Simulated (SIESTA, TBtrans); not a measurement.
# Transport through two Fe(100) faces with their outer planes 2.6 Å apart, first of a series, part 2 of 3

Aim: the trend of the conductance over a series that starts from two Fe(100) faces with their outer planes 2.6 Å apart. The current runs along the third cell vector; the first and last atoms are layers of the leads.

SIESTA 5.4.2 and TBtrans 5.4.2; PBE, numerical atomic orbitals (DZP), PseudoDojo norm-conserving files converted to PSML; Green functions with half-infinite leads (the session's first sound run).

So far. Step 2 (Bulk run of the lead): SIESTA lists orbital radii in bohr. The longest on the lead's atoms, 6.58 bohr, is 3.48 Å, so two such orbitals overlap up to 6.96 Å; the nearest atoms of layers two apart are 10.11 Å apart. The projectors of the pseudopotentials let the Hamiltonian reach a little farther than the overlap. Step 3 (The junction at zero bias, case gap 2.6 Å): This run is periodic; the leads' self-energies come in only at the next step.

**4. T(E) at 0 V, case gap 2.6 Å**

This step: PBE, numerical atomic orbitals (DZP), PseudoDojo norm-conserving files converted to PSML; Hamiltonian of the periodic cell between leads' self-energies (TBtrans 5.4.2).

T(E) comes from the Green function of the saved Hamiltonian with both leads attached, energy by energy.

File TBT.fdf:

```
TS.Voltage 0 eV
TBT.HS DEV.TSHS
%block TBT.k
  18 0 0 0.0
  0 18 0 0.0
  0 0 1 0.0
%endblock TBT.k
%block TBT.Contour.line
  from -1.02 eV to 1.02 eV
  delta 0.04 eV
  method mid-rule
%endblock TBT.Contour.line
TBT.T.Bulk true
TBT.DOS.Gf true
TBT.T.Eig 0
TBT.Elecs.Eta 0.0001 eV
%include DEV.fdf
```

The run is started by

```bash
$ OMP_NUM_THREADS=1 mpirun -n 4 tbtrans TBT.fdf > s0.tbt0.out
```

What it wrote:

```text
[set-up: chosen lines alone; mixer, timer, moment and ruler lines and repeats of a warning are left out throughout]
                           *  WELCOME TO TBtrans  *
reinit: Reading from file TBT.fdf
reinit: System Label: DEV
tbt: Number of transport k-points = 164
tbt: Electronic temperature (reference)             =  300.0000 K
tbt: No applied bias
tbt:           >> Electrodes <<
tbt: >> Left
tbt:   Chemical shift                               =    0.000000 eV
tbt:   Electronic temperature                       =  300.000000 K
tbt:   Electrode self-energy imaginary Eta          =  0.1000E-03 eV
tbt: >> Right
tbt:   Chemical shift                               =    0.000000 eV
tbt:   Electronic temperature                       =  300.000000 K
tbt:   Electrode self-energy imaginary Eta          =  0.1000E-03 eV
ts:              >> TBtrans contour <<
 Left principal cell is perfect!
 Right principal cell is perfect!
Region (4): [A]-device
  [ 7 -- 10 ]
  [ 1 -- 6 ]
  [ 7 -- 10 ]
  [ 11 -- 16 ]
  [ 7 -- 10 ]
Region (2): [TRI] device region
tbt: [memory] sum of electrode and sparse: 8.025 MB
tbt: Estimated file size of DEV.TBT_UP.nc: 9.805 MB
[...]
Currents (ensure entire Fermi function window):
Left -> Right, V [V] / I [A]:  0.00000     V /  0.00000     A
Left -> Right, V [V] / P [W]:  0.00000     V /  0.00000     W
[...]
tbt: Estimated file size of DEV.TBT_DN.nc: 9.805 MB
[...]
Currents (ensure entire Fermi function window):
Left -> Right, V [V] / I [A]:  0.00000     V /  0.00000     A
Left -> Right, V [V] / P [W]:  0.00000     V /  0.00000     W
```

Wall time 4.9 min (4 MPI ranks of Intel Xeon 6975P-C (Granite Rapids), shared host); peak memory 0.3 GiB.

Numbers from this step:

- transmission of spin up: 0.6839
- transmission of spin down: 0.2477
- open channels, spin up: 1.942
- open channels, spin down: 0.8695
- conductance: 0.4679 G₀
- conductance per area: 4.53e14 S/m²

Each spin. Transmission against energy, zero at the Fermi level:

```csv
energy (eV),up,down
-1.000,0.471,0.310
-0.960,0.490,0.326
-0.880,0.590,0.370
-0.840,0.620,0.435
-0.800,0.598,0.491
-0.720,0.591,0.504
-0.680,0.579,0.486
-0.640,0.601,0.486
-0.560,0.641,0.467
-0.520,0.634,0.461
-0.440,0.631,0.462
-0.400,0.642,0.430
-0.360,0.654,0.389
-0.280,0.663,0.346
-0.240,0.680,0.311
-0.200,0.703,0.308
-0.120,0.692,0.274
-0.080,0.689,0.259
-0.040,0.686,0.278
0.000,0.684,0.248
0.040,0.685,0.230
0.080,0.686,0.252
0.120,0.687,0.157
0.200,0.692,0.119
0.240,0.710,0.0954
0.280,0.727,0.123
0.360,0.746,0.102
0.400,0.756,0.0769
0.440,0.757,0.0806
0.520,0.789,0.123
0.560,0.814,0.130
0.640,0.840,0.135
0.680,0.839,0.141
0.720,0.838,0.149
0.800,0.838,0.169
0.840,0.831,0.156
0.880,0.815,0.174
0.960,0.836,0.200
1.000,0.817,0.257
```

At the mean Fermi level; k in fractions of b1, b2. Transmission by k, spin up, the first 40 of 164 rows:

```csv
k1,k2,weight,t
-0.4444,0,0.006173,0.9
-0.3889,0,0.006173,0.9367
-0.3333,0,0.006173,0.9758
-0.2778,0,0.006173,0.9981
-0.2222,0,0.006173,1
-0.1667,0,0.006173,0.9899
-0.1111,0,0.006173,0.9782
-0.05556,0,0.006173,0.9756
0,0,0.003086,0.9748
0.5,0,0.003086,0.001752
-0.4444,0.05556,0.006173,0.795
-0.3889,0.05556,0.006173,0.9089
-0.3333,0.05556,0.006173,0.9655
-0.2778,0.05556,0.006173,0.9955
-0.2222,0.05556,0.006173,1.001
-0.1667,0.05556,0.006173,0.9944
-0.1111,0.05556,0.006173,0.9813
-0.05556,0.05556,0.006173,0.9778
0,0.05556,0.006173,0.9756
0.05556,0.05556,0.006173,0.9778
0.1111,0.05556,0.006173,0.9813
0.1667,0.05556,0.006173,0.9944
0.2222,0.05556,0.006173,1.001
0.2778,0.05556,0.006173,0.9955
0.3333,0.05556,0.006173,0.9655
0.3889,0.05556,0.006173,0.9089
0.4444,0.05556,0.006173,0.795
0.5,0.05556,0.006173,3.24e-8
-0.4444,0.1111,0.006173,0.684
-0.3889,0.1111,0.006173,0.7871
-0.3333,0.1111,0.006173,0.9141
-0.2778,0.1111,0.006173,0.9819
-0.2222,0.1111,0.006173,1.002
-0.1667,0.1111,0.006173,0.9984
-0.1111,0.1111,0.006173,0.9877
-0.05556,0.1111,0.006173,0.9813
0,0.1111,0.006173,0.9782
0.05556,0.1111,0.006173,0.9813
0.1111,0.1111,0.006173,0.9877
0.1667,0.1111,0.006173,0.9984
```

Mulliken DOS an atom, spin up over height of the atomic layer and energy from the Fermi level.

Values in states/eV, 22 rows by 4 columns, each cell a mean:
```
0.23 0.22 0.22 0.23
0.21 0.18 0.18 0.21
0.15 0.14 0.14 0.15
0.14 0.13 0.13 0.14
0.15 0.14 0.14 0.15
0.15 0.13 0.13 0.15
0.15 0.12 0.12 0.15
0.17 0.12 0.12 0.17
0.18 0.12 0.12 0.18
0.24 0.12 0.12 0.24
0.33 0.13 0.13 0.33
0.45 0.16 0.16 0.45
0.56 0.19 0.19 0.56
0.66 0.21 0.21 0.66
0.76 0.25 0.25 0.76
0.78 0.26 0.26 0.78
0.84 0.28 0.28 0.84
0.93 0.33 0.33 0.93
1.00 0.37 0.37 1.00
1.08 0.40 0.40 1.08
1.24 0.45 0.45 1.24
1.62 0.60 0.60 1.62
```
Columns: height of the atomic layer (Å) from 9.20 to 14.6 (not evenly spaced); rows upwards: energy from the Fermi level (eV) from -1 to 1.

At the mean Fermi level; k in fractions of b1, b2. Transmission by k, spin down, the first 40 of 164 rows:

```csv
k1,k2,weight,t
-0.4444,0,0.006173,0.7152
-0.3889,0,0.006173,1.49e-4
-0.3333,0,0.006173,0.01224
-0.2778,0,0.006173,0.0304
-0.2222,0,0.006173,0.03828
-0.1667,0,0.006173,0.05352
-0.1111,0,0.006173,0.08113
-0.05556,0,0.006173,0.1112
0,0,0.003086,0.2798
0.5,0,0.003086,0.9521
-0.4444,0.05556,0.006173,1.408
-0.3889,0.05556,0.006173,0.7465
-0.3333,0.05556,0.006173,0.01153
-0.2778,0.05556,0.006173,0.8071
-0.2222,0.05556,0.006173,0.3215
-0.1667,0.05556,0.006173,0.01357
-0.1111,0.05556,0.006173,0.2092
-0.05556,0.05556,0.006173,0.1529
0,0.05556,0.006173,0.1112
0.05556,0.05556,0.006173,0.1529
0.1111,0.05556,0.006173,0.2092
0.1667,0.05556,0.006173,0.01357
0.2222,0.05556,0.006173,0.3215
0.2778,0.05556,0.006173,0.8071
0.3333,0.05556,0.006173,0.01153
0.3889,0.05556,0.006173,0.7465
0.4444,0.05556,0.006173,1.408
0.5,0.05556,0.006173,0.9969
-0.4444,0.1111,0.006173,4.28e-7
-0.3889,0.1111,0.006173,0.4789
-0.3333,0.1111,0.006173,0.8659
-0.2778,0.1111,0.006173,0.973
-0.2222,0.1111,0.006173,0.6937
-0.1667,0.1111,0.006173,0.1111
-0.1111,0.1111,0.006173,0.1497
-0.05556,0.1111,0.006173,0.2092
0,0.1111,0.006173,0.08113
0.05556,0.1111,0.006173,0.2092
0.1111,0.1111,0.006173,0.1497
0.1667,0.1111,0.006173,0.1111
```

Mulliken DOS an atom, spin down over height of the atomic layer and energy from the Fermi level.

Values in states/eV, 22 rows by 4 columns, each cell a mean:
```
0.42 0.63 0.63 0.42
0.30 0.58 0.58 0.30
0.21 0.43 0.43 0.21
0.18 0.50 0.50 0.18
0.15 0.46 0.46 0.15
0.17 0.53 0.53 0.17
0.26 0.91 0.91 0.26
0.21 0.47 0.47 0.21
0.24 0.47 0.47 0.24
0.34 0.68 0.68 0.34
0.79 1.98 1.98 0.79
0.46 1.18 1.18 0.46
0.39 0.61 0.61 0.39
0.37 0.50 0.50 0.37
0.53 0.62 0.62 0.53
0.65 0.67 0.67 0.65
0.71 0.65 0.65 0.71
0.79 0.70 0.70 0.79
0.85 0.72 0.72 0.85
0.96 0.82 0.82 0.96
0.96 0.81 0.81 0.96
1.04 0.87 0.87 1.04
```
Columns: height of the atomic layer (Å) from 9.20 to 14.6 (not evenly spaced); rows upwards: energy from the Fermi level (eV) from -1 to 1.

Each spin. Table of open channels of the lead by energy, zero at the Fermi level:

```csv
energy (eV),up,down
-1.000,2.67,2.23
-0.920,2.83,2.31
-0.880,2.70,2.38
-0.800,2.56,2.68
-0.720,2.35,2.63
-0.640,2.35,2.51
-0.600,2.30,2.44
-0.520,2.32,2.23
-0.440,2.16,1.94
-0.360,2.26,1.73
-0.320,2.18,1.57
-0.240,2.21,1.15
-0.160,2.18,1.09
-0.120,2.10,0.980
-0.040,2.05,0.870
0.000,1.94,0.870
0.040,1.86,0.845
0.120,1.56,0.808
0.160,1.43,0.808
0.240,1.21,0.783
0.320,1.07,0.796
0.360,0.978,0.820
0.440,0.978,0.882
0.520,1.05,0.814
0.600,1.10,1.01
0.640,1.10,1.07
0.720,1.10,1.16
0.800,1.10,1.23
0.880,1.11,1.57
0.920,1.13,1.59
1.000,1.13,1.90
```

Each spin; device region. Table of density of states by energy, zero at the Fermi level; read off at these points; values in states/eV:

```csv
energy (eV),up,down
-1.000,3.97,3.68
-0.960,5.12,4.12
-0.880,3.25,3.73
-0.840,3.27,3.52
-0.800,3.01,3.65
-0.720,2.67,3.25
-0.680,2.80,3.00
-0.640,2.70,3.05
-0.560,2.41,2.90
-0.520,2.26,2.68
-0.440,2.08,2.76
-0.400,2.07,2.54
-0.360,2.02,2.44
-0.280,1.87,2.20
-0.240,1.78,1.62
-0.200,1.64,1.66
-0.120,1.43,1.97
-0.080,1.32,3.10
-0.040,1.19,3.40
0.000,1.06,3.30
0.040,0.954,6.87
0.080,0.835,5.25
0.120,0.830,2.00
0.200,0.569,1.75
0.240,0.608,1.18
0.280,0.597,1.30
0.360,0.558,1.21
0.400,0.552,3.85
0.440,0.547,1.17
0.520,0.552,1.41
0.560,0.567,1.65
0.640,0.566,1.09
0.680,0.557,1.63
0.720,0.551,1.17
0.800,0.576,1.23
0.840,0.650,1.30
0.880,0.980,2.02
0.960,0.574,2.01
1.000,1.32,2.32
```

The conductance is 0.468 G0. By hand: With G0 = 2e²/h = 77.48 µS, G = 0.468 × 77.48 µS = 36.2 µS, a resistance of 27.6 kΩ a cell. Per area that is a resistance of 0.00221 Ω µm².

**5. The junction at zero bias, case gap 3.1 Å**

This step: PBE, numerical atomic orbitals (DZP), PseudoDojo norm-conserving files converted to PSML; periodic run of the junction (SIESTA 5.4.2).

Changed here: gap 3.1 Å.

File DEV.fdf:

```
SystemLabel DEV
NumberOfAtoms 16
NumberOfSpecies 1
%block ChemicalSpeciesLabel
  1 26 Fe
%endblock ChemicalSpeciesLabel
LatticeConstant 1.0 Ang
%block LatticeVectors
  2.830000 0.000000 0.000000
  0.000000 2.830000 0.000000
  0.000000 0.000000 24.325000
%endblock LatticeVectors
AtomicCoordinatesFormat Ang
%block AtomicCoordinatesAndAtomicSpecies
  0.000000 0.000000 0.707500 1
  1.415000 1.415000 2.122500 1
  0.000000 0.000000 3.537500 1
  1.415000 1.415000 4.952500 1
  0.000000 0.000000 6.367500 1
  1.415000 1.415000 7.782500 1
  0.000000 0.000000 9.197500 1
  1.415000 1.415000 10.612500 1
  0.000000 0.000000 13.712500 1
  1.415000 1.415000 15.127500 1
  0.000000 0.000000 16.542500 1
  1.415000 1.415000 17.957500 1
  0.000000 0.000000 19.372500 1
  1.415000 1.415000 20.787500 1
  0.000000 0.000000 22.202500 1
  1.415000 1.415000 23.617500 1
%endblock AtomicCoordinatesAndAtomicSpecies
%block DM.InitSpin
  1 2.50
  2 2.50
  3 2.50
  4 2.50
  5 2.50
  6 2.50
  7 2.50
  8 2.50
  9 2.50
  10 2.50
  11 2.50
  12 2.50
  13 2.50
  14 2.50
  15 2.50
  16 2.50
%endblock DM.InitSpin
XC.Functional GGA
XC.Authors PBE
PAO.BasisSize DZP
PAO.EnergyShift 0.01 Ry
PAO.SplitNorm 0.15
Mesh.Cutoff 300 Ry
ElectronicTemperature 300 K
Spin polarized
MaxSCFIterations 200
SCF.MustConverge true
SCF.DM.Tolerance 0.0001
SCF.H.Tolerance 0.001 eV
SCF.Mixer.Method Pulay
SCF.Mixer.Weight 0.05
SCF.Mixer.History 10
WriteMullikenPop 1
%block kgrid.MonkhorstPack
  10 0 0 0.0
  0 10 0 0.0
  0 0 2 0.0
%endblock kgrid.MonkhorstPack
%block TS.Elecs
  Left
  Right
%endblock TS.Elecs
%block TS.Elec.Left
  HS ELEC.TSHS
  DM-init bulk
  chemical-potential Left
  semi-inf-direction -A3
  electrode-position 1
  bulk true
  Eta 0.0001 eV
  Out-of-core true
  tbt.Out-of-core false
%endblock TS.Elec.Left
%block TS.Elec.Right
  HS ELEC.TSHS
  DM-init bulk
  chemical-potential Right
  semi-inf-direction +A3
  electrode-position end -1
  bulk true
  Eta 0.0001 eV
  Out-of-core true
  tbt.Out-of-core false
%endblock TS.Elec.Right
%block TS.ChemPots
  Left
  Right
%endblock TS.ChemPots
%block TS.ChemPot.Left
  mu V/2
  contour.eq
    begin
      C-Left
      T-Left
    end
%endblock TS.ChemPot.Left
%block TS.Contour.C-Left
  part circle
  from -110.0 eV + V/2 to -10 kT + V/2
  points 40
  method g-legendre
%endblock TS.Contour.C-Left
%block TS.Contour.T-Left
  part tail
  from prev to inf
  points 10
  method g-fermi
%endblock TS.Contour.T-Left
%block TS.ChemPot.Right
  mu -V/2
  contour.eq
    begin
      C-Right
      T-Right
    end
%endblock TS.ChemPot.Right
%block TS.Contour.C-Right
  part circle
  from -110.0 eV - V/2 to -10 kT - V/2
  points 40
  method g-legendre
%endblock TS.Contour.C-Right
%block TS.Contour.T-Right
  part tail
  from prev to inf
  points 10
  method g-fermi
%endblock TS.Contour.T-Right
TS.Elecs.Neglect.Principal true
TS.Contours.Eq.Pole 2.5 eV
%block TS.Contours.nEq
  neq
%endblock TS.Contours.nEq
%block TS.Contour.nEq.neq
  part line
  from -|V|/2 - 5 kT to |V|/2 + 5 kT
  delta 0.02 eV
  method mid-rule
%endblock TS.Contour.nEq.neq
Diag.ParallelOverK true
SaveElectrostaticPotential true
DM.UseSaveDM true
SolutionMethod diagon
TS.HS.Save true
```

The run is started by

```bash
$ OMP_NUM_THREADS=1 mpirun -n 4 siesta DEV.fdf > s1.scf0.out
```

What it wrote:

```text
[...]
initatomlists: Number of atoms, orbitals, and projectors:     16   304   288
siesta: k-grid: Number of k-points = 116
Attempting to read DM from file... Failed...
InitMesh: MESH = 30 x 30 x 256 = 230400
[...]
iscf     Eharris(eV)        E_KS(eV)     FreeEng(eV)     dDmax    Ef(eV) dHmax(eV)
[...]
scf:   35   -54552.271567   -54552.271554   -54552.308706  0.000140 -4.516026  0.001719
   scf:   36   -54552.271564   -54552.271559   -54552.308708  0.000063 -4.516003  0.001470
   scf:   37   -54552.271603   -54552.271580   -54552.308711  0.000171 -4.515928  0.001305
   scf:   38   -54552.271577   -54552.271579   -54552.308710  0.000026 -4.515940  0.000874
[...]
SCF Convergence by DM+H criterion
max |DM_out - DM_in|         :     0.0000262761
max |H_out - H_in|      (eV) :     0.0008738295
SCF cycle converged after 38 iterations
siesta:         Total =  -54552.271579
siesta:         Fermi =      -4.515940
Job completed
```

It took 2.6 min on 4 MPI ranks; peak memory 0.96 GiB.

Mulliken moment by atom:

```csv
atom,Mulliken moment (μB)
Fe1,2.20
Fe2,2.22
Fe3,2.23
Fe4,2.24
Fe5,2.29
Fe6,2.37
Fe7,2.37
Fe8,3.07
Fe9,3.07
Fe10,2.37
Fe11,2.37
Fe12,2.29
Fe13,2.24
Fe14,2.23
Fe15,2.22
Fe16,2.20
```

**6. Transmission at zero bias, case gap 3.1 Å**

This step: PBE, numerical atomic orbitals (DZP), PseudoDojo norm-conserving files converted to PSML; Hamiltonian of the periodic cell between leads' self-energies (TBtrans 5.4.2).

TBT.fdf is that of step 4.

The run is started by

```bash
$ OMP_NUM_THREADS=1 mpirun -n 4 tbtrans TBT.fdf > s1.tbt0.out
```

What it wrote:

```text
[set-up: chosen lines alone; mixer, timer, moment and ruler lines and repeats of a warning are left out throughout]
                           *  WELCOME TO TBtrans  *
reinit: Reading from file TBT.fdf
reinit: System Label: DEV
tbt: Number of transport k-points = 164
tbt: Electronic temperature (reference)             =  300.0000 K
tbt: No applied bias
tbt:           >> Electrodes <<
tbt: >> Left
tbt:   Chemical shift                               =    0.000000 eV
tbt:   Electronic temperature                       =  300.000000 K
[...]
Left principal cell is perfect!
 Right principal cell is perfect!
Region (4): [A]-device
  [ 7 -- 10 ]
  [ 1 -- 6 ]
  [ 7 -- 9 ]
  [ 11 -- 16 ]
  [ 8 -- 10 ]
Region (3): [TRI] device region
tbt: [memory] sum of electrode and sparse: 7.953 MB
tbt: Estimated file size of DEV.TBT_UP.nc: 9.804 MB
[...]
Currents (ensure entire Fermi function window):
Left -> Right, V [V] / I [A]:  0.00000     V /  0.00000     A
Left -> Right, V [V] / P [W]:  0.00000     V /  0.00000     W
[...]
tbt: Estimated file size of DEV.TBT_DN.nc: 9.804 MB
[...]
Currents (ensure entire Fermi function window):
Left -> Right, V [V] / I [A]:  0.00000     V /  0.00000     A
Left -> Right, V [V] / P [W]:  0.00000     V /  0.00000     W
```

Wall time 4.9 min (4 MPI ranks); peak memory 0.3 GiB.

Each spin. The transmission by energy, zero at the Fermi level:

```csv
energy (eV),up,down
-1.000,0.343,0.265
-0.920,0.330,0.267
-0.800,0.412,0.399
-0.720,0.446,0.400
-0.600,0.481,0.393
-0.520,0.479,0.362
-0.440,0.486,0.382
-0.320,0.526,0.289
-0.240,0.575,0.260
-0.160,0.557,0.223
-0.040,0.558,0.157
0.000,0.560,0.151
0.040,0.564,0.142
0.160,0.576,0.117
0.240,0.593,0.0440
0.320,0.620,0.0520
0.440,0.646,0.0739
0.520,0.669,0.0733
0.600,0.697,0.0904
0.720,0.705,0.0897
0.800,0.710,0.0875
0.920,0.707,0.135
1.000,0.715,0.116
```

The conductance is 0.357 G0, 24 % under that of the case gap 2.6 Å. Per area that is a resistance of 0.00290 Ω µm².

**7. Self-consistent junction, 0 V, case gap 3.6 Å**

This step: PBE, numerical atomic orbitals (DZP), PseudoDojo norm-conserving files converted to PSML; periodic run of the junction (SIESTA 5.4.2).

Changed here: gap 3.6 Å.

Edit DEV.fdf of step 5 so:

```diff
@@ -10,3 +10,3 @@
   0.000000 2.830000 0.000000
-  0.000000 0.000000 24.325000
+  0.000000 0.000000 24.825000
 %endblock LatticeVectors
@@ -22,10 +22,10 @@
   1.415000 1.415000 10.612500 1
-  0.000000 0.000000 13.712500 1
-  1.415000 1.415000 15.127500 1
-  0.000000 0.000000 16.542500 1
-  1.415000 1.415000 17.957500 1
-  0.000000 0.000000 19.372500 1
-  1.415000 1.415000 20.787500 1
-  0.000000 0.000000 22.202500 1
-  1.415000 1.415000 23.617500 1
+  0.000000 0.000000 14.212500 1
+  1.415000 1.415000 15.627500 1
+  0.000000 0.000000 17.042500 1
+  1.415000 1.415000 18.457500 1
+  0.000000 0.000000 19.872500 1
+  1.415000 1.415000 21.287500 1
+  0.000000 0.000000 22.702500 1
+  1.415000 1.415000 24.117500 1
 %endblock AtomicCoordinatesAndAtomicSpecies
```

The run is started by

```bash
$ OMP_NUM_THREADS=1 mpirun -n 4 siesta DEV.fdf > s2.scf0.out
```

What it wrote:

```text
[...]
initatomlists: Number of atoms, orbitals, and projectors:     16   304   288
siesta: k-grid: Number of k-points = 116
Attempting to read DM from file... Failed...
InitMesh: MESH = 30 x 30 x 270 = 243000
[...]
iscf     Eharris(eV)        E_KS(eV)     FreeEng(eV)     dDmax    Ef(eV) dHmax(eV)
[...]
scf:   36   -54551.900675   -54551.900666   -54551.935383  0.000090 -4.484860  0.001913
   scf:   37   -54551.900692   -54551.900679   -54551.935386  0.000144 -4.484853  0.001360
   scf:   38   -54551.900695   -54551.900687   -54551.935387  0.000101 -4.484864  0.001111
   scf:   39   -54551.900700   -54551.900693   -54551.935387  0.000089 -4.484841  0.000978
[...]
SCF Convergence by DM+H criterion
max |DM_out - DM_in|         :     0.0000890974
max |H_out - H_in|      (eV) :     0.0009776533
SCF cycle converged after 39 iterations
siesta:         Total =  -54551.900693
siesta:         Fermi =      -4.484841
Job completed
```

Wall time 2.6 min (4 MPI ranks); peak memory 0.97 GiB.

Mulliken moment by atom:

```csv
atom,Mulliken moment (μB)
Fe1,2.20
Fe2,2.22
Fe3,2.23
Fe4,2.25
Fe5,2.29
Fe6,2.38
Fe7,2.36
Fe8,3.12
Fe9,3.12
Fe10,2.36
Fe11,2.38
Fe12,2.29
Fe13,2.25
Fe14,2.23
Fe15,2.22
Fe16,2.20
```

**8. T(E) at 0 V, case gap 3.6 Å**

This step: PBE, numerical atomic orbitals (DZP), PseudoDojo norm-conserving files converted to PSML; Hamiltonian of the periodic cell between leads' self-energies (TBtrans 5.4.2).

TBT.fdf is that of step 6.

The run is started by

```bash
$ OMP_NUM_THREADS=1 mpirun -n 4 tbtrans TBT.fdf > s2.tbt0.out
```

What it wrote:

```text
[set-up: chosen lines alone; mixer, timer, moment and ruler lines and repeats of a warning are left out throughout]
                           *  WELCOME TO TBtrans  *
reinit: Reading from file TBT.fdf
reinit: System Label: DEV
tbt: Number of transport k-points = 164
tbt: Electronic temperature (reference)             =  300.0000 K
tbt: No applied bias
tbt:           >> Electrodes <<
tbt: >> Left
tbt:   Chemical shift                               =    0.000000 eV
tbt:   Electronic temperature                       =  300.000000 K
[...]
Left principal cell is perfect!
 Right principal cell is perfect!
Region (4): [A]-device
  [ 7 -- 10 ]
  [ 1 -- 6 ]
  [ 7 -- 9 ]
  [ 11 -- 16 ]
  [ 8 -- 10 ]
Region (3): [TRI] device region
tbt: [memory] sum of electrode and sparse: 7.930 MB
tbt: Estimated file size of DEV.TBT_UP.nc: 9.804 MB
[...]
Currents (ensure entire Fermi function window):
Left -> Right, V [V] / I [A]:  0.00000     V /  0.00000     A
Left -> Right, V [V] / P [W]:  0.00000     V /  0.00000     W
[...]
tbt: Estimated file size of DEV.TBT_DN.nc: 9.804 MB
[...]
Currents (ensure entire Fermi function window):
Left -> Right, V [V] / I [A]:  0.00000     V /  0.00000     A
Left -> Right, V [V] / P [W]:  0.00000     V /  0.00000     W
```

It took 4.9 min on 4 MPI ranks; peak memory 0.3 GiB.

Each spin. The transmission by energy, zero at the Fermi level:

```csv
energy (eV),up,down
-1.000,0.215,0.193
-0.920,0.207,0.190
-0.880,0.235,0.192
-0.800,0.264,0.307
-0.720,0.280,0.330
-0.640,0.337,0.341
-0.600,0.326,0.329
-0.520,0.331,0.300
-0.440,0.341,0.330
-0.360,0.362,0.255
-0.320,0.376,0.234
-0.240,0.432,0.208
-0.160,0.402,0.176
-0.120,0.404,0.158
-0.040,0.412,0.0822
0.000,0.417,0.0980
0.040,0.421,0.101
0.120,0.430,0.104
0.160,0.436,0.110
0.240,0.451,0.0333
0.320,0.473,0.0688
0.360,0.500,0.0849
0.440,0.495,0.0720
0.520,0.513,0.0810
0.600,0.531,0.0888
0.640,0.536,0.0867
0.720,0.547,0.0856
0.800,0.559,0.0946
0.880,0.564,0.119
0.920,0.560,0.127
1.000,0.573,0.0996
```

The conductance is 0.258 G0, 0.55 times that of the case gap 2.6 Å. Per area that is a resistance of 0.00401 Ω µm².

[end of part 2 of 3]

[Logs are printed without paths, hosts, clocks, repeated set-up lines and the standing remarks that a program may print on its own settings, such as how far it seeks lower states.]

[Hosts, paths, dates, database ids (printed as entryN), source tags and the programs' standing remarks are cut or masked in the printed files.]

[The hand estimate by Mott's formula is printed only where it lies within 25 % of the full integral.]
